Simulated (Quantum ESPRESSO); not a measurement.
# 2H-WSSe, 1 layer: a series in biaxial strain, part 7 of 8

Wanted: a table for 2H-WSSe, 1 layer against biaxial strain, and what can be fitted to it.

Quantum ESPRESSO 7.5; plane-wave DFT, PBE, GBRV ultrasoft pseudopotentials.

So far. Step 8 (Band structure, -4 %): Along this path the valence top lies at K and the conduction bottom between K and Γ. Step 9 (Relaxation with pw.x, -3 %): The relaxation lowers the energy by 9 meV an atom.

## 12. Relaxing the ions, 3 %

Level of this step: plane-wave DFT, PBE, GBRV ultrasoft pseudopotentials (Quantum ESPRESSO 7.5).

m7.relax.in reads:

```
&control
  prefix = 'm7.relax'
  outdir = './out'
  pseudo_dir = './pseudo'
  nstep = 40
  forc_conv_thr = 0.0003
  calculation = 'relax'
  tstress = .true.
/
&system
  ibrav = 0
  nat = 3
  ntyp = 3
  ecutwfc = 50
  ecutrho = 250
  occupations = 'smearing'
  smearing = 'fd'
  degauss = 0.002
/
&electrons
  conv_thr = 1e-09
  mixing_beta = 0.4
  electron_maxstep = 120
  mixing_mode = 'plain'
/
&ions
/
ATOMIC_SPECIES
  Se  78.9710  se_pbe_v1.uspp.F.UPF
  W   183.8400  w_pbe_v1.2.uspp.F.UPF
  S   32.0600  s_pbe_v1.4.uspp.F.UPF
CELL_PARAMETERS angstrom
  3.34845699875000 0.00000000000000 0.00000000000000
  -1.67422849989000 2.89984882424000 0.00000000000000
  0.00000000000000 0.00000000000000 18.60481280800000
ATOMIC_POSITIONS crystal
  Se  0.333333333300 0.666666666700 0.412920566000
  W   0.000000000000 0.000000000000 0.505096584000
  S   0.333333333300 0.666666666700 0.587804651600
K_POINTS automatic
  12 12 1 0 0 0
```

Run with:

```bash
$ OMP_NUM_THREADS=1 mpirun -n 4 pw.x -nk 4 -in m7.relax.in > m7.relax.out
```

The program printed:

```text
[banner, memory and clock lines left out]
Program PWSCF v.7.5 starts
[...]
Message from routine setup:
[...]
number of electrons       =        26.00
     number of Kohn-Sham states=           17
     kinetic-energy cutoff     =      50.0000  Ry
     charge density cutoff     =     250.0000  Ry
[...]
number of k points=    19  Fermi-Dirac smearing, width (Ry)=  0.0020
[...]
Dense  grid:    81225 G-vectors     FFT dimensions: (  32,  32, 180)
[...]
negative rho (up, down):  6.202E-02 0.000E+00
     Starting wfcs are   21 randomized atomic wfcs
[...]
negative rho (up, down):  6.324E-02 0.000E+00
[...]
estimated scf accuracy    <       0.10407809 Ry
[...]
negative rho (up, down):  6.391E-02 0.000E+00
[...]
estimated scf accuracy    <       0.09441662 Ry
[...]
negative rho (up, down):  6.491E-02 0.000E+00
[...]
estimated scf accuracy    <       0.02848555 Ry
[...]
negative rho (up, down):  6.530E-02 0.000E+00
[...]
estimated scf accuracy    <       0.01026810 Ry
[...]
negative rho (up, down):  6.605E-02 0.000E+00
[...]
estimated scf accuracy    <       0.00067831 Ry
[...]
negative rho (up, down):  6.613E-02 0.000E+00
[...]
estimated scf accuracy    <       0.00020659 Ry
[...]
negative rho (up, down):  6.607E-02 0.000E+00
[...]
estimated scf accuracy    <       0.00000984 Ry
[...]
negative rho (up, down):  6.604E-02 0.000E+00
[...]
estimated scf accuracy    <       0.00000241 Ry
[...]
negative rho (up, down):  6.599E-02 0.000E+00
[...]
estimated scf accuracy    <       0.00000013 Ry
[...]
negative rho (up, down):  6.598E-02 0.000E+00
[...]
estimated scf accuracy    <       0.00000004 Ry
[...]
negative rho (up, down):  6.598E-02 0.000E+00
[...]
estimated scf accuracy    <          2.8E-09 Ry
[...]
negative rho (up, down):  6.598E-02 0.000E+00
[...]
the Fermi energy is     0.4437 ev
!    total energy              =    -226.98600022 Ry
     estimated scf accuracy    <          9.9E-11 Ry
     smearing contrib. (-TS)   =      -0.00000000 Ry
     internal energy E=F+TS    =    -226.98600022 Ry
[...]
one-electron contribution =    -891.46119593 Ry
     hartree contribution      =     445.76423222 Ry
     xc contribution           =     -79.28282504 Ry
     ewald contribution        =     297.99378853 Ry
     convergence has been achieved in  12 iterations
     negative rho (up, down):  6.598E-02 0.000E+00
[...]
Total force =     0.031833     Total SCF correction =     0.000040
[...]
negative rho (up, down):  6.598E-02 0.000E+00
[...]
negative rho (up, down):  6.596E-02 0.000E+00
[...]
negative rho (up, down):  6.596E-02 0.000E+00
[...]
estimated scf accuracy    <       0.00005756 Ry
[...]
negative rho (up, down):  6.595E-02 0.000E+00
[...]
estimated scf accuracy    <       0.00008128 Ry
[...]
negative rho (up, down):  6.595E-02 0.000E+00
[...]
estimated scf accuracy    <       0.00000732 Ry
[...]
negative rho (up, down):  6.595E-02 0.000E+00
[...]
estimated scf accuracy    <       0.00000805 Ry
[...]
negative rho (up, down):  6.595E-02 0.000E+00
[...]
estimated scf accuracy    <       0.00000024 Ry
[...]
negative rho (up, down):  6.595E-02 0.000E+00
[...]
estimated scf accuracy    <       0.00000009 Ry
[...]
negative rho (up, down):  6.595E-02 0.000E+00
[...]
estimated scf accuracy    <          4.2E-09 Ry
[...]
negative rho (up, down):  6.595E-02 0.000E+00
[...]
the Fermi energy is     0.4678 ev
!    total energy              =    -226.98684306 Ry
     estimated scf accuracy    <          3.8E-10 Ry
     smearing contrib. (-TS)   =      -0.00000000 Ry
     internal energy E=F+TS    =    -226.98684306 Ry
[...]
one-electron contribution =    -894.22746595 Ry
     hartree contribution      =     447.14039083 Ry
     xc contribution           =     -79.30122290 Ry
     ewald contribution        =     299.40145496 Ry
     convergence has been achieved in   8 iterations
     negative rho (up, down):  6.595E-02 0.000E+00
[...]
Total force =     0.021071     Total SCF correction =     0.000070
[...]
negative rho (up, down):  6.595E-02 0.000E+00
[...]
negative rho (up, down):  6.596E-02 0.000E+00
[...]
negative rho (up, down):  6.597E-02 0.000E+00
[...]
estimated scf accuracy    <       0.00006611 Ry
[...]
negative rho (up, down):  6.596E-02 0.000E+00
[...]
estimated scf accuracy    <       0.00008291 Ry
[...]
negative rho (up, down):  6.596E-02 0.000E+00
[...]
estimated scf accuracy    <       0.00000826 Ry
[...]
negative rho (up, down):  6.596E-02 0.000E+00
[...]
estimated scf accuracy    <       0.00000963 Ry
[...]
negative rho (up, down):  6.596E-02 0.000E+00
[...]
estimated scf accuracy    <       0.00000030 Ry
[...]
negative rho (up, down):  6.596E-02 0.000E+00
[...]
estimated scf accuracy    <       0.00000010 Ry
[...]
negative rho (up, down):  6.596E-02 0.000E+00
[...]
estimated scf accuracy    <          6.4E-09 Ry
[...]
negative rho (up, down):  6.596E-02 0.000E+00
[...]
estimated scf accuracy    <          2.7E-10 Ry
[...]
negative rho (up, down):  6.596E-02 0.000E+00
[...]
the Fermi energy is     0.4935 ev
!    total energy              =    -226.98736767 Ry
     estimated scf accuracy    <          5.8E-11 Ry
     smearing contrib. (-TS)   =      -0.00000000 Ry
     internal energy E=F+TS    =    -226.98736767 Ry
[...]
one-electron contribution =    -897.26488543 Ry
     hartree contribution      =     448.65068719 Ry
     xc contribution           =     -79.32167722 Ry
     ewald contribution        =     300.94850780 Ry
     convergence has been achieved in   9 iterations
     negative rho (up, down):  6.596E-02 0.000E+00
[...]
Total force =     0.008871     Total SCF correction =     0.000043
[...]
negative rho (up, down):  6.596E-02 0.000E+00
[...]
negative rho (up, down):  6.597E-02 0.000E+00
[...]
negative rho (up, down):  6.598E-02 0.000E+00
[...]
estimated scf accuracy    <       0.00003398 Ry
[...]
negative rho (up, down):  6.597E-02 0.000E+00
[...]
estimated scf accuracy    <       0.00003860 Ry
[...]
negative rho (up, down):  6.597E-02 0.000E+00
[...]
estimated scf accuracy    <       0.00000454 Ry
[...]
negative rho (up, down):  6.597E-02 0.000E+00
[...]
estimated scf accuracy    <       0.00000487 Ry
[...]
negative rho (up, down):  6.597E-02 0.000E+00
[...]
estimated scf accuracy    <       0.00000014 Ry
[...]
negative rho (up, down):  6.597E-02 0.000E+00
[...]
estimated scf accuracy    <       0.00000004 Ry
[...]
negative rho (up, down):  6.597E-02 0.000E+00
[...]
estimated scf accuracy    <          7.9E-09 Ry
[...]
negative rho (up, down):  6.597E-02 0.000E+00
[...]
estimated scf accuracy    <          6.7E-11 Ry
[...]
negative rho (up, down):  6.597E-02 0.000E+00
[...]
the Fermi energy is     0.4340 ev
!    total energy              =    -226.98747745 Ry
     estimated scf accuracy    <          1.3E-11 Ry
     smearing contrib. (-TS)   =      -0.00000000 Ry
     internal energy E=F+TS    =    -226.98747745 Ry
[...]
one-electron contribution =    -899.47342581 Ry
     hartree contribution      =     449.74868795 Ry
     xc contribution           =     -79.33672326 Ry
     ewald contribution        =     302.07398367 Ry
     convergence has been achieved in   9 iterations
     negative rho (up, down):  6.597E-02 0.000E+00
[...]
Total force =     0.000274     Total SCF correction =     0.000008
[...]
negative rho (up, down):  6.597E-02 0.000E+00
[...]
negative rho (up, down):  6.597E-02 0.000E+00
[...]
negative rho (up, down):  6.597E-02 0.000E+00
[...]
estimated scf accuracy    <       0.00000003 Ry
[...]
negative rho (up, down):  6.597E-02 0.000E+00
[...]
estimated scf accuracy    <       0.00000003 Ry
[...]
negative rho (up, down):  6.597E-02 0.000E+00
[...]
estimated scf accuracy    <          4.1E-09 Ry
[...]
negative rho (up, down):  6.597E-02 0.000E+00
[...]
estimated scf accuracy    <          4.3E-09 Ry
[...]
negative rho (up, down):  6.597E-02 0.000E+00
[...]
estimated scf accuracy    <          1.3E-10 Ry
[...]
negative rho (up, down):  6.597E-02 0.000E+00
[...]
estimated scf accuracy    <          3.1E-11 Ry
[...]
negative rho (up, down):  6.597E-02 0.000E+00
[...]
the Fermi energy is     0.4335 ev
!    total energy              =    -226.98747755 Ry
     estimated scf accuracy    <          2.9E-12 Ry
     smearing contrib. (-TS)   =      -0.00000000 Ry
     internal energy E=F+TS    =    -226.98747755 Ry
[...]
one-electron contribution =    -899.40733559 Ry
     hartree contribution      =     449.71584225 Ry
     xc contribution           =     -79.33627035 Ry
     ewald contribution        =     302.04028614 Ry
     convergence has been achieved in   7 iterations
     negative rho (up, down):  6.597E-02 0.000E+00
[...]
Total force =     0.000004     Total SCF correction =     0.000009
[...]
negative rho (up, down):  6.597E-02 0.000E+00
[...]
```

It took 1.7 min on 4 MPI ranks of Arm Neoverse V1, shared host; peak memory 0.91 GiB; 6.8 min of CPU time.

Relaxation path:

| step | energy less that of the first step (eV) | largest force (eV/Å) |
| --- | --- | --- |
| 1 | 0.0000 | 0.5818 |
| 2 | -0.0115 | 0.3858 |
| 3 | -0.0186 | 0.1633 |
| 4 | -0.0201 | 0.0052 |
| 5 | -0.0201 | 0.0001 |

The atoms that moved most (Å):

| atom | dx | dy | dz | length |
| --- | --- | --- | --- | --- |
| Se1 | 0.000 | 0.000 | 0.034 | 0.034 |
| S3 | 0.000 | 0.000 | -0.034 | 0.034 |

Final coordinates:

```cif
data_structure
_symmetry_space_group_name_H-M 'P 1'
_symmetry_Int_Tables_number 1
_cell_length_a 3.3485
_cell_length_b 3.3485
_cell_length_c 18.6048
_cell_angle_alpha 90.000
_cell_angle_beta 90.000
_cell_angle_gamma 120.000
_cell_volume 180.65
loop_
_atom_site_label
_atom_site_type_symbol
_atom_site_fract_x
_atom_site_fract_y
_atom_site_fract_z
_atom_site_occupancy
Se1 Se 0.33333 0.66667 0.41477 1
W2 W 0.00000 0.00000 0.50508 1
S3 S 0.33333 0.66667 0.58597 1
```

The relaxation lowers the energy by 7 meV an atom.

Read from the output:

- free energy: -3088.3220 eV
- Fermi energy: 0.4335 eV

## 13. Ground state, 3 %

m7.scf.in reads:

```
&control
  prefix = 'm7.scf'
  outdir = './out'
  pseudo_dir = './pseudo'
  calculation = 'scf'
  tprnfor = .true.
  tefield = .true.
  dipfield = .true.
/
&system
  ibrav = 0
  nat = 3
  ntyp = 3
  ecutwfc = 40
  ecutrho = 200
  occupations = 'smearing'
  smearing = 'fd'
  degauss = 0.002
  edir = 3
  emaxpos = 0.97
  eopreg = 0.04
  eamp = 0.0
  nbnd = 17
/
&electrons
  conv_thr = 1e-09
  mixing_beta = 0.4
  electron_maxstep = 120
  mixing_mode = 'plain'
/
ATOMIC_SPECIES
  Se  78.9710  se_pbe_v1.uspp.F.UPF
  W   183.8400  w_pbe_v1.2.uspp.F.UPF
  S   32.0600  s_pbe_v1.4.uspp.F.UPF
CELL_PARAMETERS angstrom
  3.34845699875000 0.00000000000000 0.00000000000000
  -1.67422849989000 2.89984882424000 0.00000000000000
  0.00000000000000 0.00000000000000 18.60481280800000
ATOMIC_POSITIONS crystal
  Se  0.333333333300 0.666666666700 0.414766336800
  W   0.000000000000 0.000000000000 0.505083267800
  S   0.333333333300 0.666666666700 0.585972197000
K_POINTS automatic
  12 12 1 0 0 0
```

Run with:

```bash
$ OMP_NUM_THREADS=1 mpirun -n 4 pw.x -nk 4 -in m7.scf.in > m7.scf.out
```

The program printed:

```text
[banner, memory and clock lines left out]
Program PWSCF v.7.5 starts
[...]
number of electrons       =        26.00
     number of Kohn-Sham states=           17
     kinetic-energy cutoff     =      40.0000  Ry
     charge density cutoff     =     200.0000  Ry
[...]
number of k points=    74  Fermi-Dirac smearing, width (Ry)=  0.0020
[...]
Dense  grid:    58413 G-vectors     FFT dimensions: (  30,  30, 160)
[...]
negative rho (up, down):  6.449E-02 0.000E+00
[...]
Starting wfcs are   21 randomized atomic wfcs
[...]
negative rho (up, down):  6.537E-02 0.000E+00
[...]
estimated scf accuracy    <       0.10826742 Ry
[...]
negative rho (up, down):  6.579E-02 0.000E+00
[...]
estimated scf accuracy    <       0.19630308 Ry
[...]
negative rho (up, down):  6.657E-02 0.000E+00
[...]
estimated scf accuracy    <       0.05420879 Ry
[...]
negative rho (up, down):  6.694E-02 0.000E+00
[...]
estimated scf accuracy    <       0.01275421 Ry
[...]
negative rho (up, down):  6.750E-02 0.000E+00
[...]
estimated scf accuracy    <       0.00075126 Ry
[...]
negative rho (up, down):  6.757E-02 0.000E+00
[...]
estimated scf accuracy    <       0.00028700 Ry
[...]
negative rho (up, down):  6.756E-02 0.000E+00
[...]
estimated scf accuracy    <       0.00001089 Ry
[...]
negative rho (up, down):  6.753E-02 0.000E+00
[...]
estimated scf accuracy    <       0.00000256 Ry
[...]
negative rho (up, down):  6.750E-02 0.000E+00
[...]
estimated scf accuracy    <       0.00000014 Ry
[...]
negative rho (up, down):  6.750E-02 0.000E+00
[...]
estimated scf accuracy    <       0.00000002 Ry
[...]
negative rho (up, down):  6.749E-02 0.000E+00
[...]
Total length         33.7517 bohr
[...]
estimated scf accuracy    <          5.2E-09 Ry
[...]
negative rho (up, down):  6.749E-02 0.000E+00
[...]
Computed dipole along edir(3) :
        Dipole               -0.0712 Ry au,         -0.1810 Debye
        Dipole field         -0.0007 Ry au,
        Potential amp.        0.0495 Ry
        Total length         33.7517 bohr
[...]
the Fermi energy is     0.4366 ev
!    total energy              =    -226.98217733 Ry
     estimated scf accuracy    <          8.3E-11 Ry
     smearing contrib. (-TS)   =      -0.00000000 Ry
     internal energy E=F+TS    =    -226.98217733 Ry
[...]
one-electron contribution =    -899.38160688 Ry
     hartree contribution      =     449.69621367 Ry
     xc contribution           =     -79.33712244 Ry
     ewald contribution        =     302.04028605 Ry
     electric field correction =       0.00005226 Ry
     convergence has been achieved in  12 iterations
     negative rho (up, down):  6.749E-02 0.000E+00
[...]
Total force =     0.000067     Total SCF correction =     0.000041
[...]
```

Run time: 41 s. Hardware: 4 MPI ranks; peak memory 0.53 GiB.

Numbers from this step:

| Quantity | Value |
| --- | --- |
| free energy | -3088.2498 eV |
| Fermi energy | 0.4366 eV |
| dipole along the normal | -0.03768 e·Å |
| valence top, on the run's zero | -0.08778 eV |
| conduction bottom, on the run's zero | 1.007 eV |
| gap by band count | 1.094 eV |

## 14. Ground state, 3 %

Level of this step: plane-wave DFT, PBE, PseudoDojo fully relativistic norm-conserving pseudopotentials (Quantum ESPRESSO 7.5).

m7.soc.in reads:

```
&control
  prefix = 'm7.soc'
  outdir = './out'
  pseudo_dir = './pseudo'
  calculation = 'scf'
  tprnfor = .true.
/
&system
  ibrav = 0
  nat = 3
  ntyp = 3
  ecutwfc = 78
  ecutrho = 312
  occupations = 'smearing'
  smearing = 'fd'
  degauss = 0.002
  noncolin = .true.
  lspinorb = .true.
  nbnd = 42
/
&electrons
  conv_thr = 1e-07
  mixing_beta = 0.4
  electron_maxstep = 120
  mixing_mode = 'plain'
/
ATOMIC_SPECIES
  Se  78.9710  Se.dojo-fr-pbe-0.4-standard.upf
  W   183.8400  W.dojo-fr-pbe-0.4-standard.upf
  S   32.0600  S.dojo-fr-pbe-0.4-standard.upf
CELL_PARAMETERS angstrom
  3.34845699875000 0.00000000000000 0.00000000000000
  -1.67422849989000 2.89984882424000 0.00000000000000
  0.00000000000000 0.00000000000000 18.60481280800000
ATOMIC_POSITIONS crystal
  Se  0.333333333300 0.666666666700 0.414766336800
  W   0.000000000000 0.000000000000 0.505083267800
  S   0.333333333300 0.666666666700 0.585972197000
K_POINTS automatic
  6 6 1 0 0 0
```

Run with:

```bash
$ OMP_NUM_THREADS=1 mpirun -n 4 pw.x -nk 2 -in m7.soc.in > m7.soc.out
```

The program printed:

```text
[banner, memory and clock lines left out]
Program PWSCF v.7.5 starts
[...]
Message from routine setup:
[...]
number of electrons       =        36.00
     number of Kohn-Sham states=           42
     kinetic-energy cutoff     =      78.0000  Ry
     charge density cutoff     =     312.0000  Ry
[...]
number of k points=     7  Fermi-Dirac smearing, width (Ry)=  0.0020
[...]
Dense  grid:   113435 G-vectors     FFT dimensions: (  36,  36, 200)
[...]
negative rho (up, down):  2.809E-05 0.000E+00
     Starting wfcs are   46 randomized atomic wfcs
[...]
negative rho (up, down):  1.496E-05 0.000E+00
[...]
estimated scf accuracy    <       0.09484700 Ry
[...]
negative rho (up, down):  1.094E-05 0.000E+00
[...]
estimated scf accuracy    <       0.07032048 Ry
[...]
negative rho (up, down):  5.189E-06 0.000E+00
[...]
estimated scf accuracy    <       0.01966587 Ry
[...]
negative rho (up, down):  2.943E-06 0.000E+00
[...]
estimated scf accuracy    <       0.00380543 Ry
[...]
negative rho (up, down):  3.029E-07 0.000E+00
[...]
estimated scf accuracy    <       0.00052457 Ry
[...]
negative rho (up, down):  4.554E-08 0.000E+00
[...]
estimated scf accuracy    <       0.00029296 Ry
[...]
estimated scf accuracy    <       0.00005543 Ry
[...]
estimated scf accuracy    <       0.00001050 Ry
[...]
estimated scf accuracy    <       0.00000035 Ry
[...]
estimated scf accuracy    <       0.00000020 Ry
[...]
the Fermi energy is     0.8364 ev
!    total energy              =    -416.64223444 Ry
     estimated scf accuracy    <       0.00000003 Ry
     smearing contrib. (-TS)   =      -0.00000000 Ry
     internal energy E=F+TS    =    -416.64223444 Ry
[...]
one-electron contribution =   -1761.97722569 Ry
     hartree contribution      =     877.59437862 Ry
     xc contribution           =     -87.94213475 Ry
     ewald contribution        =     555.68274739 Ry
     convergence has been achieved in  11 iterations
[...]
Total force =     0.001735     Total SCF correction =     0.001092
[...]
```

Elapsed: 64 s, on 4 MPI ranks; peak memory 0.89 GiB.

Read from the output:

| Property | Result |
| --- | --- |
| free energy | -5668.7064 eV |
| Fermi energy | 0.8364 eV |
| valence top, on the run's zero | 0.3127 eV |
| conduction bottom, on the run's zero | 1.362 eV |
| gap by band count | 1.049 eV |

(Continued in part 8 of 8.)

[Logs are printed without paths, hosts, clocks, repeated set-up lines and the standing remarks that a program may print on its own settings, such as how far it seeks lower states.]

[Hosts, paths, dates, database ids (printed as entryN), source tags and the programs' standing remarks are cut or masked in the printed files.]

[Maps of the electrostatic potential energy from the unnamed code leave out the sawtooth potential of an applied field or a dipole correction, so their vacuum need not be flat; planar profiles and work functions include it.]
